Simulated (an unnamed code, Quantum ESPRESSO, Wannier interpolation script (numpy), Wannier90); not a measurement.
## Turning the moments of 2H MnSe2 monolayer

The moments of 2H MnSe2 monolayer are set along different axes. Does the Hall vector follow them, and does its size change?

Calculated with the unnamed code; PBE, plane waves, spinors with spin–orbit coupling; Wannier interpolation.

**1. Set-up**

The cell holds 3 atoms: 1 Mn and 2 Se. Cell: a = 3.300 Å, b = 3.300 Å, c = 16.350 Å, α = 90.0°, β = 90.0°, γ = 120.0°. own sheet built from covalent radii, 13 A of vacuum; start for a relaxation. Vacuum lies along c.

 

**2. Coarse relaxation**

The built sheet is only a guess, so atoms and in-plane cell are relaxed first, cheaply: no spin–orbit coupling and a coarse mesh. The height of the cell is held.

Input file input.yaml:

```yaml
crystal:
  lattice:
    - [3.29966, 0.0, 0.0]
    - [-1.64983, 2.857589, 0.0]
    - [0.0, 0.0, 16.35]
  atoms:
    - { symbol: Mn, position: [0.0, 0.0, 0.5], spin: 4.0 }
    - { symbol: Se, position: [0.33333333, 0.66666667, 0.60258482] }
    - { symbol: Se, position: [0.33333333, 0.66666667, 0.39741518] }
magnetization:
  spin_polarized: true
kpoints:
  mp_grid: { grid: [6, 6, 1] }
scf:
  occupations: { method: fermi_dirac, width: 0.05 }
  max_iter: 100
hamiltonian:
  xc: pbe
relax:
  adjacent_minimum: "off"
  f_tol: 0.05
  max_steps: 40
  cell: { fix: [c, alpha, beta] }
```

Started as:

```console
$ dft run input.yaml --threads 4 --pin off --max-ram 10240MiB --backend cpu --events-out ev --progress --plain --runs-dir out
```

Numbers of over 12 decimals in the logs are rounded to 6 here.

Output:

```text
Engine: dft, aarch64-unknown-linux-gnu
Pseudopotentials: kind: paw
Pseudopotential: Mn, paw, valence charge 15, recommended cutoff 420 eV (normal), Mn.paw
Pseudopotential: Se, paw, valence charge 16, recommended cutoff 420 eV (normal), Se.paw
Functional definition: PBE
  parameter kappa = 0.804
  parameter beta = 0.066725
[...]
cell:  # Å, volume = 160.1115 Å³
    - [3.362692, 0, 0]
    - [-1.681346, 2.912177, 0]
    - [0, 0, 16.35]
  atoms:
    - { symbol: Mn, position: [3.700743442989875e-17, 3.2895496857430804e-17, 0.5] }
    - { symbol: Se, position: [0.333333, 0.666667, 0.592428] }
    - { symbol: Se, position: [0.333333, 0.666667, 0.407572] }
[key lines of the parts left out:]
SCF converged after 11 iterations
Magnetization: 2.2387 μB (24.6193 up, 22.3807 down)
Free energy (F): -14838.018701 eV
Fermi energy:    0.890369 eV
P = ⅓ Tr σ = 0.0207 GPa (0.207 kbar)
```

Elapsed: 8.7 s, on 4 threads of Arm Neoverse V2, shared host; peak memory 0.48 GiB; 32 s of CPU time.

Step by step:

| step | energy less that of the first step (eV) | largest force component (eV/Å) | pressure (GPa) | volume (Å³) |
| --- | --- | --- | --- | --- |
| 1 | 0.0000 | 1.0880 | -1.32 | 154.17 |
| 2 | -0.1919 | 0.1977 | 0.00 | 164.44 |
| 3 | -0.2000 | 0.1089 | -0.27 | 161.46 |
| 4 | -0.2015 | 0.0372 | -0.12 | 160.87 |
| 5 | -0.2019 | 0.0060 | 0.02 | 160.11 |
| 6* | -0.2022 | 0.0059 | 0.02 | 160.11 |

Relaxation steps marked * repeat the geometry before them on a plane-wave basis chosen anew for their cell, so energy and pressure can jump there.

The run keeps the 12 symmetry operations that it works with, so distortions that break them were not tested.

| cell as run | before | after | change |
| --- | --- | --- | --- |
| a (Å) | 3.300 | 3.363 | +1.9 % |
| b (Å) | 3.300 | 3.363 | +1.9 % |

The atoms that moved most (Å, along periodic axes as changes of fractional coordinates times the final cell, across vacuum about the mean position):

| atom | dx | dy | dz | length |
| --- | --- | --- | --- | --- |
| Se2 | 0.000 | 0.000 | -0.166 | 0.166 |
| Se3 | 0.000 | 0.000 | 0.166 | 0.166 |

Final coordinates:

```cif
data_structure
_symmetry_space_group_name_H-M 'P 1'
_symmetry_Int_Tables_number 1
_cell_length_a 3.3627
_cell_length_b 3.3627
_cell_length_c 16.3500
_cell_angle_alpha 90.000
_cell_angle_beta 90.000
_cell_angle_gamma 120.000
_cell_volume 160.11
loop_
_atom_site_label
_atom_site_type_symbol
_atom_site_fract_x
_atom_site_fract_y
_atom_site_fract_z
_atom_site_occupancy
Mn1 Mn 0.00000 0.00000 0.50000 1
Se2 Se 0.33333 0.66667 0.59243 1
Se3 Se 0.33333 0.66667 0.40757 1
```

**3. Relaxation**

A finer mesh and a tighter force limit carry the relaxation on; a new start also renews the basis for the changed cell.

input.yaml, the sections that differ from step 2:

```yaml
crystal:
  lattice:
    - [3.3626923323, 0.0, 0.0]
    - [-1.6813461661, 2.9121769849, 0.0]
    - [0.0, 0.0, 16.35]
  atoms:
    - { symbol: Mn, position: [0.0, 0.0, 0.5], spin: 4.0 }
    - { symbol: Se, position: [0.3333333333, 0.6666666667, 0.5924275781] }
    - { symbol: Se, position: [0.3333333333, 0.6666666667, 0.4075724219] }
kpoints:
  mp_grid: { grid: [8, 8, 1] }
relax:
  adjacent_minimum: "off"
  f_tol: 0.01
  max_steps: 60
  cell: { fix: [c, alpha, beta] }
# magnetization, scf, hamiltonian: as in step 2
```

Output:

```text
[...]
Crystal: 3 atoms, lattice volume = 160.112 Å³
Basis set: ecut = 420 eV, 3163 PW (Γ), exchange–correlation on 48×48×240 points (8 copies of the dense FFT grid, shifted against one another)
Bands: 31, of which v1, the nominal top of the filled ones, is band 24 counted from 1 (23 counted from 0)
Symmetry: 12 space group operations
[...]
--- Relaxed structure (3 steps of the walk, 3 accepted, 1 SCFs on fresh bases) ---
[...]
cell:  # Å, volume = 159.1380 Å³
    - [3.352453, -2.8779500216536916e-11, 0]
    - [-1.676227, 2.903310, 0]
    - [0, 0, 16.35]
  atoms:
    - { symbol: Mn, position: [0, -2.878355989888598e-17, 0.5] }
    - { symbol: Se, position: [0.333333, 0.666667, 0.592828] }
    - { symbol: Se, position: [0.333333, 0.666667, 0.407172] }
[key lines of the parts left out:]
SCF converged after 6 iterations
Magnetization: 2.1827 μB (24.5914 up, 22.4086 down)
Free energy (F): -14838.033115 eV
Fermi energy:    0.925829 eV
P = ⅓ Tr σ = -0.0138 GPa (-0.138 kbar)
```

Run time: 7.2 s. Hardware: 4 threads; peak memory 0.49 GiB; 27 s of CPU time.

The steps of the relaxation:

| step | energy less that of the first step (eV) | largest force component (eV/Å) | pressure (GPa) | volume (Å³) |
| --- | --- | --- | --- | --- |
| 1 | 0.0000 | 0.0291 | -0.05 | 160.11 |
| 2 | -0.0006 | 0.0290 | -0.04 | 158.98 |
| 3 | -0.0006 | 0.0050 | -0.01 | 159.14 |
| 4* | -0.0006 | 0.0050 | -0.01 | 159.14 |

Relaxation steps marked * repeat the geometry before them on a plane-wave basis chosen anew for their cell, so energy and pressure can jump there.

Forces are held to the 12 operations that the run works with; a distortion that breaks them can't arise in this run.

| cell as run | before | after | change |
| --- | --- | --- | --- |
| a (Å) | 3.363 | 3.352 | -0.3 % |
| b (Å) | 3.363 | 3.352 | -0.3 % |

The relaxed structure:

```
Mn Se
1.0
     3.35245    0.00000    0.00000
    -1.67623    2.90331    0.00000
     0.00000    0.00000   16.35000
Mn Se
1 2
Direct
  0.00000 0.00000 0.50000
  0.33333 0.66667 0.59283
  0.33333 0.66667 0.40717
```

The relaxations use PAW potentials, the runs below norm-conserving ones.

**4. The state with spin–orbit coupling, the unnamed code**

Without spin–orbit coupling the anomalous Hall conductivity of a collinear magnet vanishes, so the run uses two-component states. It also sets the energy scale for the windows of the Wannier step. With the coupling on, the direction of the moments lowers the symmetry and decides which components may be finite. A path through the zone is solved too, as a test for the model.

Starting order: parallel moments, majority spin along (0.00, 0.00, 1.00).

Input file input.yaml:

```yaml
crystal:
  lattice:
    - [3.3524532621, 0.0, 0.0]
    - [-1.676226631, 2.90330969, 0.0]
    - [0.0, 0.0, 16.35]
  atoms:
    - { symbol: Mn, position: [0.0, 0.0, 0.5], spin: 4.0, spin_axis: [0.0, 0.0, 1.0] }
    - { symbol: Se, position: [0.3333333333, 0.6666666667, 0.5928281944] }
    - { symbol: Se, position: [0.3333333333, 0.6666666667, 0.4071718056] }
kpoints:
  mp_grid: { grid: [7, 7, 1] }
  band_path:
    path:
      - [0.0, 0.0, 0.0]
      - [0.5, 0.0, 0.0]
      - [0.3333333333, 0.3333333333, 0.0]
      - [0.0, 0.0, 0.0]
    npoints: 15
scf:
  occupations: { method: fermi_dirac, width: 0.05 }
  n_extra_bands: 11
  max_iter: 120
hamiltonian:
  xc: pbe
  pseudopotentials: { kind: nc_fr }
magnetization:
  noncollinear: true
  spin_orbit: true
basis:
  ecutwfc: 1040.0
output:
  write_bands: true
  eigenvalues: true
checkpoint:
  write: ck
```

Output:

```text
Warning: basis.ecutwfc = 1040 eV is below the records' recommended 1306.14654 eV, and the density's cutoff is lower with it unless basis.ecutrho_ratio is high enough to keep the records' density cutoff: compare with a run at a higher cutoff
[...]
Crystal: 3 atoms, lattice volume = 159.138 Å³
Basis set: ecut = 1040 eV, 12139 PW (Γ)
[...]
k-point 0: bands = [... 43 lower, -0.1371, 0.0069, 1.6371, 2.4926, 2.6136, 2.7488, 2.9383, 3.0098, ... 7 higher]
  k-point 1: bands = [... 43 lower, -0.1724, -0.1645, 1.4596, 1.5082, 1.7574, 2.1446, 2.5553, 2.7996, ... 7 higher]
  k-point 2: bands = [... 43 lower, -0.4315, -0.3963, 0.3922, 1.0870, 1.1802, 1.6302, 2.6978, 2.6986, ... 7 higher]
  k-point 11: bands = [... 43 lower, -1.0813, -0.5893, -0.4251, 0.5784, 1.4473, 1.4892, 2.2919, 2.6686, ... 7 higher]
[key lines of the parts left out:]
SCF converged after 17 iterations
Magnetization: |M| = 2.2180 μB,  M = (+0.0000, -0.0000, +2.2180) μB
Free energy (F): -9561.159761 eV
Fermi energy:    1.155037 eV
```

Run time: 95 s. Hardware: 4 threads; peak memory 2.5 GiB.

This step gave:

```
Fermi energy  : 1.155 eV
magnetization : 2.218 μB
```

The run ends ferromagnetic, in the typed pattern.

The cutoff lies under the one recommended for these potentials, to save time; total energies need not be converged at it.

**5. Topological invariants**

The run restarts from the converged density, follows the filled states over planes of the zone, and reads parities where the symmetry of the state allows it.

input.yaml, the sections that differ from step 4:

```yaml
kpoints:
  mp_grid: { grid: [7, 7, 1] }
checkpoint:
  read: ck
output:
  topological_invariants: true
# crystal, scf, hamiltonian, magnetization, basis: as in step 4
```

Output:

```text
[...]
Crystal: 3 atoms, lattice volume = 159.138 Å³
Basis set: ecut = 1040 eV, 12139 PW (Γ)
Bands: 58, of which v1, the nominal top of the filled ones, is band 47 counted from 1 (46 counted from 0)
Symmetry: 6 space group operations + 6 with time reversal
[...]
k-points: 12 of 49 (time reversal used)
[...]
smallest direct gap kept (no minimum is searched for): 1.32e-4 eV, known to 7.2e-3 eV, at k = (0.2723, 0.8393, 0.0000) in reciprocal vectors
  plane       C
  k3 = 0      –   in a cell that reaches it, or an image of one, bands 47 and 48 are not found separated: smallest gap kept 1.32e-4 eV, known to 7.2e-3 eV, at k = (0.2723, 0.8393, 0.0000) in reciprocal vectors
[key lines of the parts left out:]
Converged-ψ floor refinement (derivative, response, wavefunction or occupation consumer): ⟨swp⟩=9.5  Hψ=2906  notcnv=0
SCF converged after 3 iterations
Magnetization: |M| = 2.2181 μB,  M = (+0.0000, -0.0000, +2.2181) μB
Free energy (F): -9561.159761 eV
Fermi energy:    1.155168 eV
```

It took 1.7 min on 4 threads; peak memory 2.3 GiB.

Planes of the zone:

| normal | place | result |
| --- | --- | --- |
| b3 | centre | bands touch or are unresolved |

The lowest 47 bands and the next ones touch, or come too close for this mesh to tell, so no index of the whole zone is read.

**6. The Wannier set**

The dense sums are done on a tight-binding model made from this coarse mesh. The frozen window covers the Fermi energy, where the model has to be best; the outer window reaches high to give the trial orbitals states to project on.

Trial orbitals: Mn 4s, Mn 3d, Se 4s and Se 4p (28 spinor functions). The windows are counted from the Fermi energy of the run before: outer to 10.8 eV above it, frozen to 3.0 eV.

input.yaml, the sections that differ from step 5:

```yaml
checkpoint:
  read: ck
  post_process_only: true
output:
  wannier:
    kmesh: [5, 5, 1]
    projections:
      - { species: Mn, l: s, shell: 4 }
      - { species: Mn, l: d, shell: 3 }
      - { species: Se, l: s, shell: 4 }
      - { species: Se, l: p, shell: 4 }
    seedname: w
    disentanglement:
      window: [-13.89, 12.01]
      frozen_window: [-13.89, 4.16]
      conv_tol: 1.0e-07
      mix: 0.5
    minimise: true
    conv_tol: 1.0e-05
    max_iter: 1500
    write_tb: true
    ahc: { kmesh: [15, 15, 1], sigma_tolerance_s_per_cm: 10.0 }
# crystal, kpoints, scf, hamiltonian, magnetization, basis: as in step 5
```

Output:

```text
[...]
Crystal: 3 atoms, lattice volume = 159.138 Å³
Basis set: ecut = 1040 eV, 12139 PW (Γ)
Bands: 58, of which v1, the nominal top of the filled ones, is band 47 counted from 1 (46 counted from 0)
Symmetry: 6 space group operations + 6 with time reversal
[...]
k-points: 12 of 49 (time reversal used)
Projection manifold: j_resolved (fully-relativistic pseudo-atomic orbitals)
[...]
WARN: <dir> 488 periodic images of 484 elements of H(R) lie 4.88e-4 to 1.95e-3 Å beyond their element's nearest image, near the 9.77e-4 Å window within which an element is shared among its images; whether they share it moves the interpolated H(k) by 2.1e-1 eV (Frobenius norm, root mean square over the Brillouin zone); at the model's own mesh points H(k) does not change
[key lines of the parts left out:]
Magnetization: |M| = 2.2180 μB,  M = (+0.0000, -0.0000, +2.2180) μB
Free energy (F): -9561.159761 eV
Fermi energy:    1.155037 eV
```

Elapsed: 81 s, on 4 threads; peak memory 1.9 GiB.

Numbers from this step:

```
gauge-invariant spread      : 29.97 Å²
total spread                : 43.41 Å²
line searches of the spread : 48
subspace iterations         : 165
```

The run warns that some states missed the solver's threshold; the test on the path below shows whether that reached the model.

**7. Sums over the zone**

Now the model is summed over the zone. Several meshes show the convergence; the finer ones use the symmetry of the state to skip equivalent points.

A script picks the subspace from the projections, lowers the spread by a short descent, and takes spin and orbital operators from the orthonormalised projections. Pairs of states closer than 0.02 eV are damped in the spin and orbital sums (the key broadening serves the optics alone). Meshes are rounded to multiples of the Wannier mesh, and the results are averaged over the point group, which imposes its zeros and equalities. The tops of the windows are set anew from the energies on the Wannier mesh. The cell holds 16.4 Å along the normal, vacuum included. Logs give S/cm of that cell; tables and results give the sheet's conductance, and components with a current or field along the normal have no meaning. The axis is that of the majority spin, which the programs print as a positive magnetization.

Input file berry.in:

```
seed = w
model = projections
fermi_energy = 1.15504
temperature = 100
threads = 4
electrons = 19
moments = 0.000 -0.000 2.356  -0.000 -0.000 -0.095  -0.000 0.000 -0.095
meshes = 55 55 1  120 120 1  180 180 1
reduce_mesh = true
outer_window = -13.89 11.99
frozen_window = -13.89 4.16
subspace_iterations = 15
spread_steps = 150
start = atomic
broadening = 0.1
plane = -0.5 -0.5 -0.0  1 0 0  0 1 0
plane_points = 61
node_window = 0.2
node_mesh = 14
tight_binding_limit = true
bands_file = bands.tsv
path = 0 0 0  0.5 -0 0  0.33333333 0.33333333 0  0 0 0
check_window = 1.5
```

Started as:

```console
$ python berry.py berry.in
```

Output:

```text
Wannier interpolation of Berry-phase quantities

 bands 76, functions 28, k-points 25 (5 5 1), neighbours 8
 states in the outer window: 44 to 47; frozen: 26 to 26
 subspace: Omega_I = 31.6628 A^2 after 15 iterations; least singular value of the projections 3.05e-01; spread descent 150 steps; share on the trial orbitals 0.9816
 total spread 38.6363 A^2
   n      centre (A)                     spread (A^2)
   1    0.0001    0.0057    8.1749     3.7759
   2    0.0000    0.0206    8.1750     4.2049
   3    0.0000    0.0026    8.1750     0.6711
   4    0.0000    0.0077    8.1750     1.0064
   5    0.0000   -0.0051    8.1750     0.6573
   6    0.0000   -0.0095    8.1750     0.8035
[...]
sums are averaged over 12 operations of the point group (6 with time reversal)
 Fermi level of the model for 19 electrons at 100 K: 1.1442 eV (-11 meV from the typed one)

 bands on the path within 1.5 eV of the Fermi level: miss against the run's own, r.m.s. 15.9 meV, largest 63 meV (520 levels)
 model ready after 4 s

 anomalous Hall conductivity at the Fermi level (S/cm)
   mesh            T = 0: yz          zx          xy    |  T: yz          zx          xy       seconds   points summed
   55   55    1          0.0         0.0       -16.1  |         0.0         0.0       -18.6       1.0      3025
  120  120    1          0.0         0.0       -34.5  |         0.0         0.0       -34.1       0.9      2725
  180  180    1          0.0         0.0       -33.8  |         0.0         0.0       -35.4       1.9      5875
 mesh 55 55 1: spin Hall z:xy x:yz y:zx       0.1       2.0       1.0; orbital     332.4    -128.6      32.1; Nernst   0.000   0.000  -0.027
 mesh 120 120 1: spin Hall z:xy x:yz y:zx       0.7       1.9       1.0; orbital     331.1    -128.0      32.6; Nernst   0.000   0.000   0.035
 mesh 180 180 1: spin Hall z:xy x:yz y:zx       0.6       1.8       0.9; orbital     331.5    -127.8      32.4; Nernst   0.000   0.000   0.026
 without the off-diagonal position elements, mesh 120 120 1, at T:         0.0         0.0       -33.4
 largest part removed by the averaging on the shifted mesh 55 55 1 (noise of model and mesh): ahc 0, shc 66, ohc 20

 at the Fermi level, T = 100 K: states below 19.000, density of states 2.712 /eV a cell
 anomalous Nernst conductivity yz zx xy (A/(m K)):     0.000     0.000     0.026
 plasma energies xx yy zz (eV):    2.236    2.236    0.000
 spin moment of the model (muB):    0.000    0.000    2.257
 orbital moment about the atoms (muB):   0.0000   0.0000   0.0846
 spin Hall conductivity ((hbar/e) S/cm); rows current, columns field
   x         0.0        0.0        0.0
             0.0        0.0        1.8
             0.0       -0.9        0.0
   y         0.0        0.0       -1.8
             0.0        0.0        0.0
             0.9        0.0        0.0
   z         0.0        0.6        0.0
            -0.6        0.0        0.0
             0.0        0.0        0.0
 orbital (atom-centred) Hall conductivity ((hbar/e) S/cm); rows current, columns field
   x         0.0        0.0        0.0
             0.0        0.0     -127.8
             0.0      -32.4        0.0
   y         0.0        0.0      127.8
             0.0        0.0        0.0
            32.4        0.0        0.0
   z         0.0      331.5        0.0
          -331.5        0.0        0.0
             0.0        0.0        0.0
[...]
curvature map on 61 x 61 points: largest |Omega| x y z (A^2)        2.1        2.4       75.2

 touching points of neighbouring bands within 0.2 eV: 0 found (0 s; the search isn't exhaustive)
    k (fractional)              lower band  E-EF (eV)  Chern number

 done after 10 s
```

It took 10 s on 4 threads; peak memory 0.15 GiB; 24 s of CPU time.

The model follows the run's bands within 1.5 eV of the Fermi energy to 16 meV r.m.s. and 63 meV at worst, inside the 50 and 400 meV that were set as limits.

On the meshes from coarse to fine the Hall conductance at 100 K reads -0.078, -0.144 and -0.149 e²/h. The last step changes it by about 4 %.

On the meshes from coarse to fine the spin Hall component z:xy at 100 K reads 0.000, 0.003 and 0.003 (hbar/e) e²/h. The value is small.

T = 100 K, mesh [180, 180, 1]. Table of anomalous Hall conductivity, xy by shift of the Fermi energy, zero at the neutral filling:

| shift of the Fermi energy (eV) | anomalous Hall conductivity, xy (e²/h) |
| --- | --- |
| -1.50 | -0.206 |
| -1.40 | 0.428 |
| -1.35 | 0.558 |
| -1.25 | 0.591 |
| -1.20 | 0.146 |
| -1.10 | -0.012 |
| -1.00 | 0.012 |
| -0.95 | 0.025 |
| -0.85 | 0.049 |
| -0.75 | -0.032 |
| -0.70 | -0.11 |
| -0.60 | -0.045 |
| -0.55 | 0.003 |
| -0.45 | 0.02 |
| -0.35 | 0.004 |
| -0.30 | -0.007 |
| -0.20 | -0.053 |
| -0.10 | -0.09 |
| -0.05 | -0.114 |
| 0.00 | -0.149 |
| 0.05 | -0.167 |
| 0.10 | -0.265 |
| 0.20 | -0.328 |
| 0.30 | 0.577 |
| 0.35 | 0.043 |
| 0.45 | -0.291 |
| 0.55 | -0.306 |
| 0.60 | -0.34 |
| 0.70 | -0.406 |
| 0.75 | -0.444 |
| 0.85 | -0.529 |
| 0.95 | -0.633 |
| 1.00 | -0.695 |
| 1.10 | -0.845 |
| 1.20 | -0.868 |
| 1.25 | -0.275 |
| 1.35 | -1.45 |
| 1.40 | -1.26 |
| 1.50 | 0.634 |

T = 100 K, mesh [180, 180, 1]. Spin Hall conductivity, z:xy against shift of the Fermi energy, zero at the neutral filling:

| shift of the Fermi energy (eV) | spin Hall conductivity, z:xy ((hbar/e) e²/h) |
| --- | --- |
| -1.50 | 0.202 |
| -1.35 | 0.365 |
| -1.20 | 0.178 |
| -1.05 | 0.014 |
| -0.95 | 0.001 |
| -0.80 | -0.006 |
| -0.65 | 0.048 |
| -0.50 | -0.004 |
| -0.35 | 0.007 |
| -0.20 | 0.007 |
| -0.05 | 0.005 |
| 0.00 | 0.003 |
| 0.05 | 0.009 |
| 0.20 | -0.198 |
| 0.35 | -0.021 |
| 0.50 | 0.141 |
| 0.65 | 0.195 |
| 0.80 | 0.248 |
| 0.95 | 0.321 |
| 1.05 | 0.369 |
| 1.20 | 0.423 |
| 1.35 | 0.607 |
| 1.50 | 0.691 |

[end of part 1 of 2]

[Logs and program files are shortened in this print: banners, set-up blocks, solver, clock and traceback lines can be left out without a mark of their own.]

[Logs are printed without paths, hosts, clocks, repeated set-up lines and the standing remarks that a program may print on its own settings, such as how far it seeks lower states.]

[Hosts, paths, dates, database ids (printed as entryN), source tags and the programs' standing remarks are cut or masked in the printed files.]

[Where a cell is said to come from a database of computed structures, the database is the Materials Project.]

[Lattice constants of own cells that a recipe calls measured were typed without a cited source.]

[This study's Quantum ESPRESSO runs used version 7.5.]
